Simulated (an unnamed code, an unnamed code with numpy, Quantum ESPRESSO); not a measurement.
# MgH2 (invented, CdI2 type): band edges in two programs, part 4 of 4

Wanted: the same band-edge quantities of MgH2 (invented, CdI2 type) from two programs at one cell.

Quantum ESPRESSO 7.5 and the unnamed code; DFT LDA, scalar-relativistic, plane waves, GBRV ultrasoft pseudopotentials (the session's first sound run).

So far. Step 6 (Deformation potentials, Quantum ESPRESSO): One per cent more volume, by uniform scaling, moves the gap of 3.49 eV by -2 meV. Step 7 (Zone-centre phonons and dielectric response, Quantum …): The three lowest modes stand at up to 24 cm⁻¹ in size, where pure translations would give zero.

## (8) Modes, infrared intensities and the static constant, Quantum ESPRESSO

The dynamical matrix is diagonalised with the sum rule, and the modes' dipoles give the ionic part of the static constant.

dynmat.in

```
&INPUT
  fildyn = 'g.dyn'
  asr    = 'simple'
  fileig = 'dynmat.eig'
  lperm  = .true.
/
```

Run with:

```sh
> dynmat.x -in dynmat.in > dynmat.out
```

Numbers of over 12 decimals in the logs are rounded to 6 here.

The log of the run:

```text
[banner, memory and clock lines left out]
Program DYNMAT v.7.5

     Reading Dynamical Matrix from file g.dyn
     ...Force constants read
     ...epsilon and Z* read
     A direction for q was not specified:TO-LO splitting will be absent

     Polarizability (A^3 units)
     multiply by 0.501352 for Clausius-Mossotti correction
         8.158120   -0.000000    0.000000
         0.000000    8.158120    0.000000
         0.000000    0.000000    6.404956

     IR activities are in (D/A)^2/amu units

# mode   [cm-1]    [THz]      IR
    1      0.00    0.0000    0.0000
    2      0.00    0.0000    0.0000
    3      0.00    0.0000    0.0000
    4    830.51   24.8980   18.5811
    5    859.80   25.7762   46.4051
    6    859.80   25.7762   46.4051
    7   1037.86   31.1142    0.0000
    8   1103.62   33.0858    0.0000
    9   1103.62   33.0858    0.0000

Electronic dielectric permittivity tensor (relative, adimensional)
         4.214047   -0.000000    0.000000
         0.000000    4.214047    0.000000
         0.000000    0.000000    3.523355

 ... with zone-center polar mode contributions
         8.411386    0.000000    0.000000
         0.000000    8.411386   -0.000000
         0.000000   -0.000000    5.324667

00     0.000000   0.000000   )
 (  0.248637   0.000000     0.661951   0.000000    -0.000000   0.000000   )
 ( -0.248637   0.000000    -0.661951   0.000000     0.000000   0.000000   )
     freq (    9) =      33.085762 [THz] =    1103.622225 [cm-1]
 ( -0.000000   0.000000     0.000000   0.000000    -0.000000   0.000000   )
 ( -0.661951   0.000000     0.248637   0.000000     0.000000   0.000000   )
 (  0.661951   0.000000    -0.248637   0.000000     0.000000   0.000000   )
 **************************************************************************
```

Unit eigenvectors of the mass-weighted matrix after the sum rule; no LO-TO term. Modes at Γ, with each element's share of the kinetic energy:

| mode | frequency (cm⁻¹) | symmetry | Mg % | H % |
| --- | --- | --- | --- | --- |
| 1 | 0.0 | E_u L_3' I | 92 | 8 |
| 2 | 0.0 | E_u L_3' I | 92 | 8 |
| 3 | 0.0 | A_2u L_2' I | 92 | 8 |
| 4 | 830.5 | A_2u L_2' I | 8 | 92 |
| 5 | 859.8 | E_u L_3' I | 8 | 92 |
| 6 | 859.8 | E_u L_3' I | 8 | 92 |
| 7 | 1037.9 | A_1g L_1 R | 0 | 100 |
| 8 | 1103.6 | E_g L_3 R | 0 | 100 |
| 9 | 1103.6 | E_g L_3 R | 0 | 100 |

Displacements in mode 4 (830.5 cm⁻¹), the largest set to 1:
```
Mg1  0.00  0.00 -0.08
H2   0.00  0.00  1.00
H3   0.00  0.00  1.00
```

Displacements in mode 9 (1103.6 cm⁻¹), the largest set to 1:
```
Mg1  0.00  0.00  0.00
H2   1.00 -0.38  0.00
H3  -1.00  0.38  0.00
```

Each mode apart, no LO-TO term. Infrared lines, with heights relative to the strongest:

| position (cm⁻¹) | lines merged | label | IR intensity, relative |
| --- | --- | --- | --- |
| 831 | 1 | A_2u L_2' I | 20 |
| 860 | 2 | E_u L_3' I | 100 |
| 1038 | 1 | A_1g L_1 R | 0.0 |
| 1104 | 2 | E_g L_3 R | 0.0 |

ε₀ (ions relaxed, fixed cell):

```
8.41 0.00 0.00
0.00 8.41 0.00
0.00 0.00 5.32
```

The highest mode in this list at Γ, 1103.6 cm⁻¹, is mostly motion of H (100 % of the kinetic energy). The strongest infrared line lies at 860 cm⁻¹ (E_u L_3' I), followed by 831 (A_2u L_2' I).

## (9) Bands over the whole zone, the unnamed code

This step: DFT LDA, scalar-relativistic, plane waves, PAW (unnamed code).

input.yaml

```yaml
crystal:
  lattice:
    - [2.9671229318, 0.0, 0.0]
    - [-1.4835614659, 2.5696038351, 0.0]
    - [0.0, 0.0, 4.183560042]
  atoms:
    - { symbol: Mg, position: [0.0, 0.0, 0.0] }
    - { symbol: H, position: [0.3333333333, 0.6666666667, 0.223437992] }
    - { symbol: H, position: [0.6666666667, 0.3333333333, 0.776562008] }
kpoints:
  mp_grid: { grid: [9, 9, 6] }
  band_path:
    path:
      - [[0.0, 0.0, 0.0], [0.5, 0.0, 0.0], [0.33333333, 0.33333333, 0.0], [0.0, 0.0, 0.0], [0.0, 0.0, 0.5], [0.5, 0.0, 0.5], [0.33333333, 0.33333333, 0.5], [0.0, 0.0, 0.5]]
      - [[0.5, 0.0, 0.5], [0.5, 0.0, 0.0]]
      - [[0.33333333, 0.33333333, 0.5], [0.33333333, 0.33333333, 0.0]]
    npoints: 8
hamiltonian:
  xc: lda
scf:
  occupations: { method: gaussian, width: 0.01 }
  n_extra_bands: 9
output:
  eigenvalues: true
  boltztrap: { nscf_kmesh: [18, 18, 10] }
checkpoint:
  read: start.run
  write: ck
  compress: false
  write_wavefunctions: false
  write_every: 100000
```

Run with:

```sh
> dft run input.yaml --threads 4 --pin off --max-ram 9216MiB --backend cpu --events-out ev --progress --plain --runs-dir out
```

The log of the run:

```text
scf.n_extra_bands = 9 over 6 filled bands (N_el = 12.0): the run solves 15 bands
Engine: dft, aarch64-unknown-linux-gnu
Pseudopotentials: kind: paw
Pseudopotential: Mg, paw, valence charge 10, recommended cutoff 420 eV (normal), Mg.paw
Pseudopotential: H, paw, valence charge 1, recommended cutoff 420 eV (normal), H.paw
Functional definition: SPW92
  exchange = slater_x
  correlation = pw_c
Crystal: 3 atoms, lattice volume = 31.897 Å³
[...]
--- Band table (eV; the first three rows and the last of 62) ---
  k-point 0: bands = [... 2 lower, -38.9460, -38.9460, -5.2357, 0.9019, 6.5945, 14.5057, 16.1311, 16.1311, ... 5 higher]
  k-point 1: bands = [... 2 lower, -38.9460, -38.9460, -5.0682, 0.1711, 7.6898, 14.6101, 16.2276, 16.2276, ... 5 higher]
  k-point 2: bands = [... 2 lower, -38.9460, -38.9460, -4.6393, -1.0635, 9.9785, 14.4401, 16.2054, 16.4412, ... 5 higher]
  k-point 61: bands = [... 2 lower, -38.9880, -38.9880, 0.3455, 0.3455, 6.9090, 6.9090, 7.3464, 8.0437, ... 5 higher]
[key lines of the parts left out:]
SCF converged after 2 iterations
Free energy (F): -1933.250304 eV
Fermi energy:    3.292412 eV
```

Run time: 1.7 s. Hardware: 4 threads; peak memory 0.3 GiB; 5.9 s of CPU time.

This step gave:

```yaml
free_energy: -1933.2503 eV
energy_per_atom: -644.4168 eV
gap_on_the_ground_state_mesh: 3.555 eV
direct_gap_on_the_ground_state_mesh: 4.502 eV
```

Electronic bands along the path, in eV, zero at the Fermi level of the run; v1 is the highest filled band, c1 the lowest empty one:

| point | v2 | v1 | c1 | c2 | c3 | c4 |
| --- | --- | --- | --- | --- | --- | --- |
| Γ | -8.53 | -2.39 | 3.30 | 11.21 | 12.84 | 12.84 |
| halfway | -7.25 | -1.86 | 4.41 | 5.41 | 8.83 | 10.46 |
| M | -4.53 | -2.97 | 2.97 | 5.79 | 8.18 | 8.65 |
| halfway | -4.19 | -2.86 | 2.92 | 5.92 | 6.03 | 9.07 |
| K | -3.26 | -3.26 | 2.34 | 5.86 | 5.86 | 8.72 |
| halfway | -6.84 | -1.77 | 4.78 | 5.13 | 6.79 | 10.56 |
| Γ | -8.53 | -2.39 | 3.30 | 11.21 | 12.84 | 12.84 |
| halfway | -8.17 | -3.75 | 5.48 | 11.35 | 12.85 | 13.04 |
| A | -7.62 | -4.98 | 8.51 | 10.19 | 13.27 | 13.27 |
| halfway | -6.39 | -3.96 | 4.63 | 7.35 | 10.70 | 11.19 |
| L | -3.96 | -2.91 | 1.93 | 2.52 | 10.11 | 10.18 |
| halfway | -3.66 | -2.78 | 2.39 | 2.93 | 6.17 | 7.53 |
| H | -2.95 | -2.95 | 3.62 | 3.62 | 4.05 | 4.75 |
| halfway | -6.00 | -3.65 | 4.16 | 6.86 | 8.61 | 9.48 |
| A | -7.62 | -4.98 | 8.51 | 10.19 | 13.27 | 13.27 |
| jump to L | -3.96 | -2.91 | 1.93 | 2.52 | 10.11 | 10.18 |
| halfway | -4.29 | -2.90 | 2.21 | 3.97 | 8.80 | 9.70 |
| M | -4.53 | -2.97 | 2.97 | 5.79 | 8.18 | 8.65 |
| jump to H | -2.95 | -2.95 | 3.62 | 3.62 | 4.05 | 4.75 |
| halfway | -3.11 | -3.11 | 2.85 | 4.53 | 4.53 | 6.78 |
| K | -3.26 | -3.26 | 2.34 | 5.86 | 5.86 | 8.72 |

The electronic bands as a text plot (rows in eV, shown from -8.5 to 4.8 only):

```
    4.5 |   +          ++ +    +      + +    ++ ++        +   +
    3.9 |  + +             +                  ++   +         +
    3.4 |++   +        +    +++        + +   ++   +      +   +
    2.8 |      +++++  +                    +++ +++      +  ++ ++
    2.3 |           ++                  + +++            ++     +
    1.7 |                                ++             +
    1.2 |
    0.6 |
    0.0 |
   -0.5 |
   -1.1 |
   -1.6 |   **          **
   -2.2 |***  *        *  ****
   -2.7 |      *****  *       *          *********      *****
   -3.3 |           **         *       **    * *  *          ****
   -3.8 |          *  *         *     *   ***      *    *
   -4.4 |       ***              *   *   *      **  **   ****
   -4.9 |      *       *          ***   *         *   **
   -5.5 |                              *
   -6.0 |     *         *                          *
   -6.6 |    *           *            *             *
   -7.1 |   *                       **               *
   -7.7 |  *              *      ***                  **
   -8.3 |**                ******
         Γ      M    K       Γ    A       L   H       A|L  M|H  K
```

The path shows an indirect gap of 3.66 eV (valence top between K and Γ, conduction bottom between A and L). The least direct gap is 4.76 eV.

## (10) Effective masses, the unnamed code

input.yaml, the sections that differ from step 9:

```yaml
kpoints:
  mp_grid: { grid: [9, 9, 6] }
output:
  eigenvalues: true
  eigenstates:
    kpoints:
      - [0.0, 0.445918729, -0.386652545]
      - [0.003777858, 0.4440298, -0.386652545]
      - [0.0, 0.44919045, -0.386652545]
      - [0.0, 0.445918729, -0.381325871]
      - [0.002671349, 0.446896511, -0.386652545]
      - [0.002671349, 0.442269598, -0.386652545]
      - [0.002671349, 0.444583055, -0.382886017]
      - [0.002671349, 0.444583055, -0.390419072]
      [... 151 more points cut here ...]
# crystal, hamiltonian, scf, checkpoint: as in step 9
```

The log of the run:

```text
[...]
Crystal: 3 atoms, lattice volume = 31.897 Å³
Basis set: ecut = 420 eV, 613 PW (Γ)
Bands: 15, of which v1, the nominal top of the filled ones, is band 6 counted from 1 (5 counted from 0)
Symmetry: 12 space group operations
[...]
k-points: 62 of 486
[...]
--- Band table (eV; the first three rows and the last of 62) ---
  k-point 0: bands = [... 2 lower, -38.9460, -38.9460, -5.2357, 0.9019, 6.5945, 14.5057, 16.1311, 16.1311, ... 5 higher]
  k-point 1: bands = [... 2 lower, -38.9460, -38.9460, -5.0682, 0.1711, 7.6898, 14.6101, 16.2276, 16.2276, ... 5 higher]
  k-point 2: bands = [... 2 lower, -38.9460, -38.9460, -4.6393, -1.0635, 9.9785, 14.4401, 16.2054, 16.4412, ... 5 higher]
  k-point 61: bands = [... 2 lower, -38.9880, -38.9880, 0.3455, 0.3455, 6.9090, 6.9090, 7.3464, 8.0437, ... 5 higher]
[key lines of the parts left out:]
SCF converged after 2 iterations
Free energy (F): -1933.250304 eV
Fermi energy:    3.292412 eV
```

Run time: 1.1 s. Hardware: 4 threads; peak memory 0.27 GiB; 3.4 s of CPU time.

Numbers from this step:

```
gap                             : 3.491 eV
least direct gap at the extrema : 4.525 eV
```

Principal masses from central differences at 0.008 and 0.03 1/Å; none where several bands meet, where no mass tensor could be fitted or where the gap at the point is too small for a parabola. Band extrema:

| band | point | k1 | k2 | k3 | valleys in the zone | degeneracy | E - E_VBM (eV) | direct gap there (eV) | m1 (m_e) | m2 (m_e) | m3 (m_e) | DOS mass of one valley (m_e) | conductivity mass (m_e) | non-parabolicity (1/eV) |
| --- | --- | --- | --- | --- | --- | --- | --- | --- | --- | --- | --- | --- | --- | --- |
| conduction | (0,0.45,-0.39) | 0 | 0.4459 | -0.3867 | 6 | 1 | 3.491 | 4.525 | 0.271 | 0.738 | 1.07 | 0.597 | 0.502 | - |
| conduction | K | 0.3333 | 0.3333 | 0 | 2 | 1 | 4.09 | 5.598 | 0.402 | 0.402 | 1.04 | 0.552 | 0.505 | - |
| valence | Γ-K 0.55 | 0.1838 | 0.1851 | 0 | 6 | 1 | 0 | 6.527 | 0.589 | 0.871 | 3.46 | 1.21 | 0.957 | - |

Cartesian directions of the cell. Directional masses, by row:

| band | point | branch from the edge | offset from the edge (eV) | m along 100 (m_e) | m along 010 (m_e) | m along 001 (m_e) | m along 110 (m_e) | m along 101 (m_e) | m along 011 (m_e) | m along 111 (m_e) |
| --- | --- | --- | --- | --- | --- | --- | --- | --- | --- | --- |
| conduction | (0,0.45,-0.39) | 1 | 0 | 1.06 | 0.282 | 0.669 | 0.446 | 0.821 | 0.325 | 0.423 |
| conduction | K | 1 | 0 | 0.402 | 0.402 | 1.04 | 0.402 | 0.58 | 0.58 | 0.505 |
| valence | Γ-K 0.55 | 1 | 0 | 1.99 | 1.07 | 0.59 | 0.918 | 0.958 | 0.741 | 0.784 |

The refined gap is 3.491 eV, 65 meV under the value on the ground-state mesh, which misses an extremum.

## (11) Transport from the interpolated bands, the unnamed code

This step: DFT LDA, scalar-relativistic, plane waves, PAW (unnamed code with numpy post-processing).

Numbers from this step:

* electron density-of-states mass at 300 K: 1.99 m_e, all valleys; rough where light
* gap used: 3.491 eV

Mean of the diagonal. The Seebeck coefficient by n-type doping:

| n-type doping (cm^-3) | 300 K (μV/K) | 600 K (μV/K) | 900 K (μV/K) |
| --- | --- | --- | --- |
| 1.0e17 | -776 | -866 | -919 |
| 1.0e18 | -578 | -668 | -721 |
| 3.0e18 | -483 | -573 | -626 |
| 1.0e19 | -380 | -470 | -523 |
| 3.0e19 | -288 | -376 | -428 |
| 1.0e20 | -192 | -275 | -326 |
| 3.0e20 | -116 | -188 | -236 |
| 1.0e21 | -57.1 | -107 | -146 |

Mean of the diagonal. Table of Seebeck coefficient by p-type doping:

| p-type doping (cm^-3) | 300 K (μV/K) | 600 K (μV/K) | 900 K (μV/K) |
| --- | --- | --- | --- |
| 1.0e17 | 892 | 969 | 1010 |
| 1.0e18 | 694 | 771 | 811 |
| 3.0e18 | 599 | 676 | 717 |
| 1.0e19 | 496 | 572 | 613 |
| 3.0e19 | 402 | 478 | 518 |
| 1.0e20 | 300 | 374 | 415 |
| 3.0e20 | 211 | 281 | 321 |
| 1.0e21 | 121 | 181 | 219 |

Settings: bands on 18×18×10 points, 1870 star functions (5 a point), sums on 96×96×55; no shift of the gap.

The thermal density-of-states mass of electrons, 2.0 mₑ, agrees with 2.0 mₑ from the curvature and the valley count.

## (12) Deformation potentials, the unnamed code

This step gave:

- conduction volume potential: 1.337 eV, from the deepest semicore band
- valence volume potential: 1.515 eV, from the deepest semicore band
- longitudinal constants: 121.5, 121.5, 17.5 GPa, along x, y and z of the run's Cartesian frame, ions relaxed
- effective acoustic potentials: 2.98, 3.73 eV, electrons and holes, as the scattering model takes them: the volume part, with a shear part where a uniaxial potential or b and d were obtained; below cubic symmetry the r.m.s. over the strain directions that were run, each counted once
- bulk modulus: 14.8 GPa
- volume deformation potential of the gap: -0.179 eV, dE_gap/dlnV
- pressure coefficient of the gap: -253.7 meV/GPa

Central differences at +-0.005; hydro per unit volume strain; mean over a degenerate set; potential at the nuclei: smooth potential under a Gaussian of 0.2 Å, mean over atoms; neither reference gives absolute potentials. Deformation, by row:

| strain | band | point | kx (Å⁻¹) | ky (Å⁻¹) | kz (Å⁻¹) | dE/d(strain), from the electrostatic potential at the nuclei (eV) | the same from the deepest semicore band (eV) | lowest branch less the mean (eV) | highest branch less the mean (eV) |
| --- | --- | --- | --- | --- | --- | --- | --- | --- | --- |
| hydro | conduction | (0,0.45,-0.39) | -0.944 | 0.545 | 0.581 | -0.074 | 1.337 | - | - |
| hydro | conduction | K | -1.412 | 0 | 0 | -2.745 | -1.334 | - | - |
| hydro | valence | Γ-K 0.55 | -0.781 | 0.002 | 0 | 0.105 | 1.515 | - | - |
| xx | conduction | (0,0.45,-0.39) | -0.944 | 0.545 | 0.581 | -3.53 | -1.467 | - | - |
| xx | conduction | (0,0.45,-0.39) | 0 | -1.09 | 0.581 | 4.234 | 6.296 | - | - |
| xx | conduction | K | -1.412 | 0 | 0 | -6.18 | -4.118 | - | - |
| xx | valence | Γ-K 0.55 | -0.781 | 0.002 | 0 | 0.813 | 2.875 | - | - |
| xx | valence | Γ-K 0.55 | -0.389 | -0.677 | 0 | 2.467 | 4.529 | - | - |
| xx | valence | Γ-K 0.55 | -0.392 | -0.676 | 0 | 2.444 | 4.507 | - | - |
| zz | conduction | (0,0.45,-0.39) | -0.944 | 0.545 | 0.581 | 1.663 | 1.765 | - | - |
| zz | conduction | K | -1.412 | 0 | 0 | 4.126 | 4.229 | - | - |
| zz | valence | Γ-K 0.55 | -0.781 | 0.002 | 0 | -3.498 | -3.395 | - | - |

One per cent more volume, by uniform scaling, moves the gap of 3.49 eV by -2 meV.

## (13) Zone-centre phonons and dielectric response, the unnamed code

Phonons follow from the second derivative of the energy, found here by linear response.

This step: DFT LDA, scalar-relativistic, plane waves, PAW (unnamed code).

input.yaml, the sections that differ from step 10:

```yaml
scf:
  occupations: { method: fixed }
output:
  eigenvalues: true
phonons:
  method: dfpt
  dielectric: true
  rigid_motions: translations
# crystal, kpoints, hamiltonian: as in step 10
# checkpoint: removed
```

The log of the run:

```text
[...]
Crystal: 3 atoms, lattice volume = 31.897 Å³
Basis set: ecut = 420 eV, 613 PW (Γ), exchange–correlation on 40×40×60 points (8 copies of the dense FFT grid, shifted against one another)
Bands: 10, of which v1, the nominal top of the filled ones, is band 6 counted from 1 (5 counted from 0)
Symmetry: 12 space group operations
k-points: 140 of 486 (irreducible under 2 space group operations, time reversal used)
[...]
optical modes at Γ + LO–TO along q̂ = [1.0000, 0.0000, 0.0000]:
      ω (cm⁻¹)  modes    IR ((D/Å)²/amu)
[...]
optical modes at Γ + LO–TO along q̂ = [0.0000, 1.0000, 0.0000]:
      ω (cm⁻¹)  modes    IR ((D/Å)²/amu)
[...]
optical modes at Γ + LO–TO along q̂ = [0.0000, 0.0000, 1.0000]:
      ω (cm⁻¹)  modes    IR ((D/Å)²/amu)
        858.36      2            92.6187
       1023.09      1            18.4533
       1037.82      1             0.0000
       1102.43      2             0.0000
[key lines of the parts left out:]
SCF converged after 8 iterations
Free energy (F): -1933.250304 eV
Fermi energy:    1.514694 eV
```

Wall time 12 s (4 threads); peak memory 0.48 GiB.

This step gave:

```
VBM k       : 0.3333, -0.2222, 0
CBM k       : 0.4444, 0, 0.3333
point group : -3m
```

ε∞:

```
4.21 0.00 0.00
0.00 4.21 0.00
0.00 0.00 3.46
```

ε₀ (ions relaxed, fixed cell):

```
8.41 0.00 0.00
0.00 8.41 0.00
0.00 0.00 5.25
```

Born charge (rows field, columns displacement) (e), principal values of the symmetric part by kind of site:

| atom | atoms with these values | low | middle | high | mean |
| --- | --- | --- | --- | --- | --- |
| Mg1 | 1 | 1.22 | 1.93 | 1.93 | 1.70 |
| H2 | 2 | -0.97 | -0.97 | -0.61 | -0.85 |

In full for H2:

```
-0.97  0.00  0.00
 0.00 -0.97  0.00
 0.00  0.00 -0.61
```

The ions raise the dielectric constant from 3.96 to 7.36, as means over the axes. At Γ itself the modes leave out the LO-TO term; with it the longitudinal polar modes lie above their transverse partners.

## (14) What came out

| Property | Result |
| --- | --- |
| gap | 3.49 (Quantum ESPRESSO), 3.49 (unnamed code) eV |
| electron conductivity mass | 0.501 (Quantum ESPRESSO), 0.502 (unnamed code) mₑ |
| Seebeck, n-type 1e19 cm⁻³, 300 K | -380 (Quantum ESPRESSO), -380 (unnamed code) µV/K |
| Seebeck, p-type 1e19 cm⁻³, 300 K | 496 (Quantum ESPRESSO), 496 (unnamed code) µV/K |
| volume deformation potential of the gap | -0.165 (Quantum ESPRESSO), -0.179 (unnamed code) eV |
| pressure coefficient of the gap | -261 (Quantum ESPRESSO), -254 (unnamed code) meV/GPa |
| bulk modulus | 14.5 (Quantum ESPRESSO), 14.8 (unnamed code) GPa |
| ε∞ | 3.98 (Quantum ESPRESSO), 3.96 (unnamed code) |
| static dielectric constant | 7.38 (Quantum ESPRESSO), 7.36 (unnamed code) |

What this shows: The gaps differ by 3 meV. Among the quantities of the table that exceed 0.2 in their units, and the masses, the largest relative difference is in the pressure coefficient of the gap (2.7 %), and the median over these 8 is 0.2 %. The programs use different potentials, which explains part of the differences. The dielectric responses stand on different k-meshes in the two programs, which bears on ε∞ and the Born charges. Potentials of a single edge depend on each program's reference level, so only differences of edges are ranked here. The runs shown took, of CPU time, 54 s in the unnamed code, on shared hosts. The structure was relaxed in Quantum ESPRESSO beforehand. The strained runs behind the potentials are not shown. Semilocal functionals usually give gaps that are too small, and light masses that are too light along with them. The structure was built on a prototype and is not known to exist; its stability against other structures was not tested. Below cubic symmetry pressure strains the axes unequally, so the pressure coefficient is built from the potentials along the axes and differs from −a/B.

[Launcher and loader lines and one remark on files are left out of these logs.]

[Logs are printed without paths, hosts, clocks, repeated set-up lines and the standing remarks that a program may print on its own settings, such as how far it seeks lower states.]

[Hosts, paths, dates, database ids (printed as entryN), source tags and the programs' standing remarks are cut or masked in the printed files.]
